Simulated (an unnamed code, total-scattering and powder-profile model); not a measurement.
## What does this PDF say?

The sample is crystalline Cu2Rh2Au. G(r) = 4πr[ρ(r) − ρ₀] is calculated in real space: each pair gives a Gaussian of variance (Ui + Uj)(1 − δ₂/r² + Qbroad²r²) and weight bi bj/⟨b⟩², damped by exp(−(Qdamp r)²/2) and cut at Qmax. Settings: X-ray weights (bi = Z), Uiso Au 0.0085, Rh 0.0086, Cu 0.0117 Å², Qmax 27 Å⁻¹, Qdamp 0.02 Å⁻¹, Qbroad 0.01 Å⁻¹, δ₂ 0 Å², r up to 15.0 Å.

r (Å), G (Å⁻²) and a bar:
```
     1.00      -0.82 ###########
     1.20      -0.98 ##########
     1.40      -1.14 ##########
     1.60      -1.30 ##########
     1.80      -1.47 ##########
     2.00      -1.62 #########
     2.20      -1.46 ##########
     2.40       1.02 ##############
     2.60       3.58 ###################
     2.80       1.72 ################
     3.00       1.84 ################
     3.20      -0.19 ############
     3.40      -2.61 #######
     3.60      -2.90 #######
     3.80      -2.20 ########
     4.00       1.92 ################
     4.20       2.96 ##################
     4.40      -1.12 ##########
     4.60      -1.44 ##########
     4.80       2.21 #################
     5.00       4.83 #####################
     5.20       0.76 ##############
     5.40      -3.59 ######
     5.60      -3.81 #####
     5.80      -2.43 ########
     6.00      -3.36 ######
     6.20      -1.81 #########
     6.40       4.38 #####################
     6.60       9.31 ##############################
     6.80       0.07 ############
     7.00      -2.35 ########
     7.20       1.45 ###############
     7.40       0.72 ##############
     7.60       0.33 #############
     7.80      -1.93 #########
     8.20      -4.79 ###
     8.40      -2.11 ########
     8.60       3.00 ##################
     8.80       8.71 #############################
     9.00       1.46 ###############
     9.20      -2.54 ########
     9.40      -0.77 ###########
     9.60       1.33 ###############
     9.80       1.83 ################
    10.00      -4.36 ####
    10.20      -4.44 ####
    10.40      -0.19 ############
    10.60       2.89 ##################
    10.80      -0.61 ###########
    11.00       4.86 ######################
    11.20       4.57 #####################
    11.40      -0.09 ############
    11.60      -6.06 #
    11.80      -6.52 
    12.00      -0.28 ############
    12.20       3.37 ###################
    12.40       0.84 ##############
    12.60       2.41 #################
    12.80       1.10 ##############
    13.00      -1.74 #########
    13.20      -0.01 ############
    13.40       4.55 #####################
    13.60       3.50 ###################
    13.80      -2.85 #######
    14.00      -3.72 #####
    14.20      -4.86 ###
    14.40      -4.86 ###
    14.60      -0.16 ############
    14.80       2.81 ##################
    15.00       5.81 #######################
```

**Question.** Assign the peaks at low r and give the coordination.

| maximum (Å) | G (Å⁻²) | heaviest pairs near it |
| --- | --- | --- |
| 2.60 | 3.6 | Au–Cu 2.526 Å, 6 per Au on average; Rh–Cu 2.464 to 2.667 Å, 5 per Rh on average |
| 4.13 | 3.6 | Au–Rh 4.017 Å, 6 per Au on average; Au–Au 4.178 Å, 6 per Au on average; Rh–Rh 4.178 Å, 6 per Rh on average |

Weights bi bj/⟨b⟩² an atom pair: Au–Au 3.03, Au–Rh 1.72, Au–Cu 1.11, Rh–Rh 0.98, Rh–Cu 0.63, Cu–Cu 0.41.

Further pairs under 3.3 Å, not among the heaviest above: Rh–Rh 2.752 Å, 3 per Rh; Cu–Cu 2.840 Å, 3 per Cu; Au–Rh 3.063 Å, 6 per Au.

Below the shortest distance G follows −4πρ₀r with ρ₀ = 0.0649 Å⁻³, a slope of -0.815 Å⁻³. The cut at Qmax adds ripples of period 2π/Qmax = 0.23 Å.

The structure:

Space group P-3m1 (no. 164), a = 4.1777 Å, c = 5.1009 Å.

```csv
site,atom,x,y,z
1a,Au,0,0,0
2d,Rh,1/3,2/3,0.6299
2d,Cu,1/3,2/3,0.1469
```

A made-up structure: cell and coordinates come from a PBE relaxation of a made-up starting structure.

Cost of the run (unnamed code, cell relaxation, PBE, spin-polarised, Cu2Rh2Au, 5 atoms, k-mesh 8×8×6, cutoff 420 eV): 82 s of wall time on 4 threads of Intel Xeon Platinum 8488C (Sapphire Rapids), shared host.

[Logs are printed without paths, hosts, clocks, repeated set-up lines and the standing remarks that a program may print on its own settings, such as how far it seeks lower states.]

[A formula made up here can match a known compound.]
